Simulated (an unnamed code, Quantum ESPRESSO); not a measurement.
# STM maps of black phosphorene, 1 layer, part 3 of 4

Wanted: constant-height and constant-current maps of black phosphorene, 1 layer.

Quantum ESPRESSO 7.5; plane-wave DFT, LDA, GBRV ultrasoft pseudopotentials; geometry and cross-check by the unnamed code with PAW datasets.

So far. Step 2 (Geometry from the unnamed code): The relaxation lowers the energy by 25 meV an atom. Step 4 (Electrostatic potential): The vacuum is flat to 0.1 meV/Å, so its level is well defined. Inside the slab the curve depends on the local part of the pseudopotentials; only the vacuum level has a meaning of its own.

### Step 6. Image for the window -1 to 0 eV

Level of this step: Tersoff-Hamann image from the integrated local DOS; plane-wave DFT, LDA, GBRV ultrasoft pseudopotentials (Quantum ESPRESSO).

plot_num = 10 sums |ψ|² between emin and emax. In the Tersoff-Hamann picture the current is taken as proportional to this sum, best at low bias; filled states show at negative sample bias.

ildos0.in reads:

```
&inputpp
  prefix = 'nscf'
  outdir = './out'
  filplot = 'ildos0.dat'
  plot_num = 10
  emin = -2.4961
  emax = -1.4961
/
```

Started as:

```console
$ OMP_NUM_THREADS=1 mpirun -n 2 pp.x -in ildos0.in > ildos0.out
```

Log:

```text
[banner, memory and clock lines left out]
Program POST-PROC v.7.5 starts

          URL

     ./out/nscf.save/

     IMPORTANT: XC functional enforced from input :
     Exchange-correlation= PZ
                           (   1   1   0   0   0   0   0)
     Any further DFT definition will be discarded
     Please, verify this is what you really want

     negative rho (up, down):  3.327E-04 0.000E+00

     Calling punch_plot, plot_num =  10
     Writing data to file  ildos0.dat
     Message from routine chdens:
     namelist plot not found or invalid, exiting
```

This step gave:

```
corrugation, -1 to 0 eV, current set at 3.5 Å                                   : 1.456 Å
decay constant κ of the states from -1 to 0 eV (the density falls as exp(−2κz)) : 1.483 Å⁻¹
```

Window -1 to 0 eV. Table of planar mean of the window's density by height over the top atom:

| height over the top atom (Å) | planar mean of the window's density (e/Å³) |
| --- | --- |
| 1.50 | 0.00108 |
| 1.70 | 6.1e-4 |
| 1.90 | 3.4e-4 |
| 2.10 | 1.9e-4 |
| 2.30 | 1.0e-4 |
| 2.50 | 5.5e-5 |
| 2.70 | 3.0e-5 |
| 2.90 | 1.6e-5 |
| 3.10 | 8.9e-6 |
| 3.30 | 4.9e-6 |
| 3.50 | 2.7e-6 |
| 3.70 | 1.5e-6 |
| 3.90 | 8.6e-7 |
| 4.10 | 4.8e-7 |
| 4.30 | 2.8e-7 |
| 4.50 | 1.6e-7 |
| 4.70 | 1.0e-7 |
| 4.90 | 6.3e-8 |

Density over a1 and a2. Window -1 to 0 eV about the Fermi level; constant height, 2.5 Å over the top atom.

Ten even steps from '0' (0.02 × 1e-4 e/Å³) to '9' (1.37 × 1e-4 e/Å³), each cell a mean:
```
986532100000112233222334578999
876432000000122333332334567899
875431000001123333333334567888
765321000001233444433333456777
654321000011234555444333445666
543210000012345666554433344555
433210000012456777665433334444
332110000123457888765443333333
322100000123567899876543333333
221100000123578999986543222233
221100000123578999986543222222
221100000123578999986543222232
222100000123567999876543323333
332100000123467888776443333333
432210000012456777765433333444
443210000012345666654433344555
554321000011334555544333445666
665321000001233444443333456777
765421000001223333333334567788
876432000000122333333334567899
986432100000122233222334578999
986532100000112222222334578999
```
Columns: a1 from 0 to 0.975; rows upwards: a2 from 0 to 0.967.

Density over a1 and a2. Window -1 to 0 eV about the Fermi level; constant height, 3.5 Å over the top atom.

Values in units of 1e-6 e/Å³, 12 rows by 16 columns, each cell a mean:
```
4.3 3.2 1.7 0.7 0.3 0.5 1.2 2.1 2.7 3.2 3.1 3.4 3.9 4.3 4.8 4.9
4.0 3.0 1.5 0.9 0.2 0.6 1.4 2.3 2.9 3.4 3.3 3.4 3.8 4.2 4.6 4.7
3.4 2.4 1.3 0.5 0.2 0.9 1.8 2.7 3.5 3.9 3.7 3.5 3.5 3.9 4.1 4.0
2.8 2.1 1.0 0.3 0.4 1.0 2.2 3.3 4.2 4.3 4.2 3.9 3.5 3.4 3.6 3.3
2.5 1.6 0.8 0.3 0.6 1.2 2.5 3.8 4.6 4.8 4.5 4.0 3.6 3.3 3.3 3.0
2.3 1.5 0.8 0.2 0.6 1.3 2.7 4.0 4.8 4.9 4.5 4.1 3.5 3.1 3.1 2.8
2.4 1.6 0.7 0.3 0.6 1.2 2.6 4.0 4.7 5.0 4.5 4.0 3.6 3.1 3.2 2.9
2.5 1.8 0.9 0.3 0.6 1.1 2.4 3.7 4.5 4.7 4.4 4.0 3.6 3.3 3.4 3.0
3.1 2.1 1.1 0.5 0.3 0.9 2.0 3.0 3.9 4.2 4.0 3.7 3.4 3.6 3.8 3.7
3.7 2.7 1.3 0.7 0.2 0.8 1.7 2.5 3.2 3.6 3.4 3.4 3.8 4.1 4.2 4.3
4.2 3.0 1.7 0.8 0.3 0.5 1.3 2.3 2.8 3.3 3.2 3.5 3.7 4.2 4.7 4.7
4.4 3.4 1.7 0.8 0.3 0.5 1.2 2.0 2.6 3.1 3.0 3.3 3.9 4.3 4.8 4.9
```
Columns: a1 from 0 to 0.975; rows upwards: a2 from 0 to 0.967.

Tip height over the top atom over a1 and a2. Window -1 to 0 eV about the Fermi level; constant current, set by the mean density at 3.5 Å.

Values in Å, 12 rows by 16 columns, each cell a mean:
```
3.63 3.53 3.35 3.04 2.50 2.75 3.20 3.40 3.49 3.55 3.55 3.55 3.60 3.65 3.67 3.67
3.60 3.52 3.31 2.97 2.53 2.89 3.28 3.44 3.53 3.57 3.58 3.57 3.60 3.63 3.66 3.65
3.55 3.46 3.24 2.88 2.65 3.03 3.35 3.49 3.58 3.60 3.60 3.61 3.59 3.60 3.63 3.61
3.51 3.39 3.14 2.71 2.71 3.15 3.43 3.55 3.61 3.65 3.63 3.60 3.59 3.61 3.59 3.58
3.46 3.33 3.03 2.53 2.82 3.22 3.47 3.58 3.66 3.68 3.66 3.63 3.57 3.57 3.56 3.54
3.44 3.30 2.94 2.42 2.88 3.25 3.49 3.60 3.67 3.70 3.67 3.63 3.58 3.55 3.55 3.51
3.44 3.29 2.98 2.46 2.85 3.24 3.48 3.59 3.67 3.68 3.66 3.63 3.56 3.55 3.55 3.52
3.48 3.36 3.07 2.59 2.77 3.19 3.46 3.57 3.64 3.67 3.65 3.61 3.58 3.58 3.58 3.54
3.52 3.42 3.18 2.79 2.70 3.11 3.39 3.53 3.60 3.63 3.62 3.60 3.59 3.60 3.59 3.60
3.57 3.49 3.27 2.92 2.59 2.98 3.32 3.46 3.57 3.59 3.61 3.60 3.59 3.61 3.65 3.63
3.61 3.52 3.33 3.01 2.52 2.83 3.24 3.44 3.51 3.55 3.57 3.56 3.60 3.65 3.67 3.67
3.63 3.55 3.36 3.06 2.49 2.70 3.20 3.40 3.49 3.54 3.55 3.57 3.61 3.65 3.69 3.69
```
Columns: a1 from 0 to 0.975; rows upwards: a2 from 0 to 0.967.

Density of the states in the window in the ca plane at fractional y = 0.000, with atoms of P within 0.2 Å of it.

Ten steps, logarithmic in the rise over the least value, from '0' (0.00 × 1e-2 Å⁻³) to '9' (2.64 × 1e-2 Å⁻³), each cell a mean:
```
00000000000000135787689888985310000000000000
00000000000000023555467767875210000000000000
00000000000000001222245655643100000000000000
00000000000000000111113443321000000000000000
00000000000000012232101223321100000000000000
00000000000000012333210123321000000000000000
00000000000000012233321112211000000000000000
00000000000000012444553211100000000000000000
00000000000000135775676434431000000000000000
00000000000000246988788657764200000000000000
00000000000000247997799868975310000000000000
```
Columns run along c (18.2 Å), rows up along a (4.6 Å). Atoms in or near the plane, at fractional coordinates: P at (0.44, 0.09), P at (0.56, 0.91).

### Step 7. Image for the window 0 to 1 eV

ildos1.in reads:

```
&inputpp
  prefix = 'nscf'
  outdir = './out'
  filplot = 'ildos1.dat'
  plot_num = 10
  emin = -1.4961
  emax = -0.4961
/
```

Started as:

```console
$ OMP_NUM_THREADS=1 mpirun -n 2 pp.x -in ildos1.in > ildos1.out
```

Read from the output:

| Quantity | Value |
| --- | --- |
| corrugation, 0 to 1 eV, current set at 2.5 Å | 0.5560 Å |
| corrugation, 0 to 1 eV, current set at 3.5 Å | 0.3304 Å |
| decay constant κ of the states from 0 to 1 eV (the density falls as exp(−2κz)) | 1.038 Å⁻¹ |

Window 0 to 1 eV. Table of planar mean of the window's density by height over the top atom:

| height over the top atom (Å) | planar mean of the window's density (e/Å³) |
| --- | --- |
| 1.50 | 0.00251 |
| 1.70 | 0.00176 |
| 1.90 | 0.00122 |
| 2.10 | 8.3e-4 |
| 2.30 | 5.6e-4 |
| 2.50 | 3.8e-4 |
| 2.70 | 2.5e-4 |
| 2.90 | 1.7e-4 |
| 3.10 | 1.1e-4 |
| 3.30 | 7.4e-5 |
| 3.50 | 4.8e-5 |
| 3.70 | 3.2e-5 |
| 3.90 | 2.1e-5 |
| 4.10 | 1.4e-5 |
| 4.30 | 8.9e-6 |
| 4.50 | 5.9e-6 |
| 4.70 | 3.8e-6 |
| 4.90 | 2.5e-6 |

Density over a1 and a2. Window 0 to 1 eV about the Fermi level; constant height, 2.5 Å over the top atom.

Ten even steps from '_' (2.08 × 1e-4 e/Å³) to '@' (5.89 × 1e-4 e/Å³), each cell a mean:
```
--::..________________....::--==++**##%%@@@@@@@@@@@@%%**++==
--::..________________....::--==++**##%%@@@@@@@@@@@@%%**++==
--::....______________....::--==++**##%%@@@@@@@@@@@@%%**++==
--::....______________....::--==++**##%%@@@@@@@@@@%%%%##++==
--::::..________________..::--==++**##%%@@@@@@@@@@%%%%##++==
--::::..________________..::::==++**##%%@@@@@@@@@@%%%%##**==
----::..________________..::::==++**##%%@@@@@@@@@@%%%%##**++
----::....______________....::--++**##%%@@@@@@@@@@%%%%##**++
==--::....______________....::--==**##%%@@@@@@@@@@%%%%##**++
==--::....______________....::--==**##%%@@@@@@@@@@%%%%##**++
==--::....______________....::--==**##%%@@@@@@@@@@%%%%##**++
==--::....______________....::--==**##%%@@@@@@@@@@%%%%##**++
==--::....______________....::--==**##%%@@@@@@@@@@%%%%##**++
----::....______________....::--++**##%%@@@@@@@@@@%%%%##**++
----::..________________..::::==++**##%%@@@@@@@@@@%%%%##**++
--::::..________________..::::==++**##%%@@@@@@@@@@%%%%##**++
--::::..________________..::--==++**##%%@@@@@@@@@@%%%%##**==
--::....______________....::--==++**##%%@@@@@@@@@@%%%%##++==
--::....______________....::--==++**##%%@@@@@@@@@@@@%%**++==
--::..________________....::--==++**##%%@@@@@@@@@@@@%%**++==
--::..________________....::--==++**##%%%%@@@@@@@@@@%%**++==
--::..________________....::--==++**##%%@@@@@@@@@@@@%%**++==
```
Columns: a1 from 0 to 0.975; rows upwards: a2 from 0 to 0.967.

Tip height over the top atom over a1 and a2. Window 0 to 1 eV about the Fermi level; constant current, set by the mean density at 2.5 Å.

Ten even steps from '0' (2.15 Å) to '9' (2.70 Å), each cell a mean:
```
532100000112345677899999998876
542100000112345677899999998876
543110000012345677899999998876
543210000012345667899999998876
543210000011334667899999999876
543211000011234567899999999876
543211000001234567899999999876
543221000001234567899999999876
544321000001234567899999999876
544321000000134567899999999876
554321000000134567899999999876
554321000000134567899999999876
544321000001234567899999999876
544221000001234567899999999876
543221000001234567899999999876
543211000011234567899999999876
543211000011234667899999999876
543210000012344667899999999876
543110000012345667899999998876
542100000012345677899999998876
542100000112345677899999998876
532100000112345677899999998876
```
Columns: a1 from 0 to 0.975; rows upwards: a2 from 0 to 0.967.

Density over a1 and a2. Window 0 to 1 eV about the Fermi level; constant height, 3.5 Å over the top atom.

Ten even steps from '0' (3.34 × 1e-5 e/Å³) to '9' (6.48 × 1e-5 e/Å³), each cell a mean:
```
432100000001223456789999998765
432100000001223456789999998765
432100000001223456789999998765
432110000001223456789999998765
432110000001223456789999998765
432110000001123456789999988765
432110000001123456789999998765
432110000001123456789999998765
432110000001123456789999998765
432110000000123456789999998765
432210000000123456789999998765
432110000000123456789999998765
432110000001123456789999998765
432110000001123456789999998765
432110000001123456789999998765
432110000001123456789999998765
432110000001223456789999988765
432110000001223456789999998765
432100000001223456789999998765
432100000001223456789999998765
432100000001223456789999998765
432100000001223456789999998765
```
Columns: a1 from 0 to 0.975; rows upwards: a2 from 0 to 0.967.

Tip height over the top atom over a1 and a2. Window 0 to 1 eV about the Fermi level; constant current, set by the mean density at 3.5 Å.

Ten even steps from '_' (3.31 Å) to '@' (3.63 Å), each cell a mean:
```
++==--::..__________....::--==****##%%%%@@@@@@@@@@@@%%%%##**
++==--::..__________..::----==****##%%%%@@@@@@@@@@@@%%####**
++==--::..__________....::--==++**##%%%%@@@@@@@@@@@@%%####**
++==--::..__________....::--==++**##%%@@@@@@@@@@@@@@%%%%##**
++==--::..__________....::--==++**##%%%%@@@@@@@@@@@@%%%%##**
++==--::..____________..::--==++**##%%%%@@@@@@@@@@@@%%%%##**
++==--::..____________..::--==++**##%%%%@@@@@@@@@@@@%%%%##**
++==--::..____________..::--==++**##%%%%@@@@@@@@@@@@%%%%##**
++==--::....__________..::--==++**##%%%%@@@@@@@@@@@@%%%%##**
++==--::....__________..::--==++**##%%%%@@@@@@@@@@@@%%%%##**
++==--::..____________..::--==++**##%%%%@@@@@@@@@@@@%%%%##**
++==--::....__________..::--==++**##%%%%@@@@@@@@@@@@%%%%##**
++==--::....__________..::--==++**##%%%%@@@@@@@@@@@@%%%%##**
++==--::....__________..::--==++**##%%%%@@@@@@@@@@@@%%%%##**
++==--::..____________..::--==++**##%%%%@@@@@@@@@@@@%%%%##**
++==--::..____________..::--==++**##%%%%@@@@@@@@@@@@%%%%##**
++==--::..____________..::--==++**##%%%%@@@@@@@@@@@@%%%%##**
++==--::..__________....::--==++**##%%%%@@@@@@@@@@@@%%%%##**
++==--::..__________....::--==****##%%%%@@@@@@@@@@@@%%%%##**
++==--::..__________..::----==****##%%%%@@@@@@@@@@@@%%####**
++==--::..__________....----==****##%%%%@@@@@@@@@@@@%%%%##**
++==--::..__________....::--==****##%%%%@@@@@@@@@@@@%%%%##**
```
Columns: a1 from 0 to 0.975; rows upwards: a2 from 0 to 0.967.

### Step 8. Image for the window -0.3 to 0 eV

ildos2.in reads:

```
&inputpp
  prefix = 'nscf'
  outdir = './out'
  filplot = 'ildos2.dat'
  plot_num = 10
  emin = -1.7961
  emax = -1.4961
/
```

Started as:

```console
$ OMP_NUM_THREADS=1 mpirun -n 2 pp.x -in ildos2.in > ildos2.out
```

Window -0.3 to 0 eV. The planar mean of the window's density stays at 0 e/Å³ for height over the top atom from 1.5 to 4.9 Å.

The density is 0 e/Å³ all over the map of a1 and a2.

### Step 9. States from 0 to 2.2 eV

ildos3.in reads:

```
&inputpp
  prefix = 'nscf'
  outdir = './out'
  filplot = 'ildos3.dat'
  plot_num = 10
  emin = -1.4961
  emax = 0.7039
/
```

Started as:

```console
$ OMP_NUM_THREADS=1 mpirun -n 2 pp.x -in ildos3.in > ildos3.out
```

Read from the output:

| Item | Value |
| --- | --- |
| corrugation, 0 to 2.2 eV, current set at 2.5 Å | 0.5949 Å |
| corrugation, 0 to 2.2 eV, current set at 3.5 Å | 0.3194 Å |
| decay constant κ of the states from 0 to 2.2 eV (the density falls as exp(−2κz)) | 1.006 Å⁻¹ |

Window 0 to 2.2 eV. Planar mean of the window's density against height over the top atom:

| height over the top atom (Å) | planar mean of the window's density (e/Å³) |
| --- | --- |
| 1.50 | 0.0137 |
| 1.70 | 0.00956 |
| 1.90 | 0.00661 |
| 2.10 | 0.00453 |
| 2.30 | 0.00309 |
| 2.50 | 0.00210 |
| 2.70 | 0.00141 |
| 2.90 | 9.5e-4 |
| 3.10 | 6.4e-4 |
| 3.30 | 4.3e-4 |
| 3.50 | 2.8e-4 |
| 3.70 | 1.9e-4 |
| 3.90 | 1.3e-4 |
| 4.10 | 8.3e-5 |
| 4.30 | 5.5e-5 |
| 4.50 | 3.7e-5 |
| 4.70 | 2.5e-5 |
| 4.90 | 1.7e-5 |

Tip height over the top atom over a1 and a2. Window 0 to 2.2 eV about the Fermi level; constant current, set by the mean density at 2.5 Å.

Values in Å, 12 rows by 16 columns, each cell a mean:
```
2.46 2.33 2.20 2.13 2.12 2.18 2.27 2.38 2.49 2.58 2.65 2.69 2.70 2.69 2.64 2.57
2.45 2.33 2.21 2.13 2.12 2.18 2.28 2.38 2.49 2.58 2.65 2.69 2.70 2.68 2.64 2.56
2.44 2.33 2.21 2.14 2.12 2.18 2.28 2.39 2.50 2.59 2.66 2.69 2.70 2.68 2.62 2.55
2.43 2.32 2.21 2.14 2.12 2.17 2.28 2.40 2.52 2.60 2.66 2.69 2.70 2.67 2.62 2.54
2.43 2.32 2.21 2.14 2.12 2.17 2.28 2.41 2.53 2.61 2.67 2.70 2.70 2.67 2.61 2.53
2.42 2.32 2.21 2.14 2.12 2.16 2.28 2.41 2.53 2.62 2.68 2.70 2.70 2.67 2.61 2.53
2.42 2.32 2.21 2.14 2.12 2.16 2.28 2.41 2.53 2.62 2.68 2.70 2.70 2.67 2.61 2.53
2.43 2.32 2.21 2.14 2.12 2.17 2.28 2.40 2.52 2.61 2.67 2.70 2.70 2.67 2.61 2.53
2.44 2.33 2.21 2.14 2.12 2.17 2.28 2.40 2.51 2.60 2.66 2.69 2.70 2.67 2.62 2.54
2.45 2.33 2.21 2.14 2.12 2.18 2.28 2.39 2.50 2.59 2.65 2.69 2.70 2.68 2.63 2.55
2.46 2.33 2.21 2.13 2.12 2.18 2.27 2.38 2.49 2.58 2.65 2.69 2.70 2.69 2.64 2.57
2.46 2.33 2.20 2.13 2.12 2.18 2.27 2.38 2.49 2.58 2.65 2.69 2.70 2.69 2.64 2.57
```
Columns: a1 from 0 to 0.975; rows upwards: a2 from 0 to 0.967.

(Part 3 of 4 ends here.)

[Logs are printed without paths, hosts, clocks, repeated set-up lines and the standing remarks that a program may print on its own settings, such as how far it seeks lower states.]

[Hosts, paths, dates, database ids (printed as entryN), source tags and the programs' standing remarks are cut or masked in the printed files.]

[Maps of the electrostatic potential energy from the unnamed code leave out the sawtooth potential of an applied field or a dipole correction, so their vacuum need not be flat; planar profiles and work functions include it.]
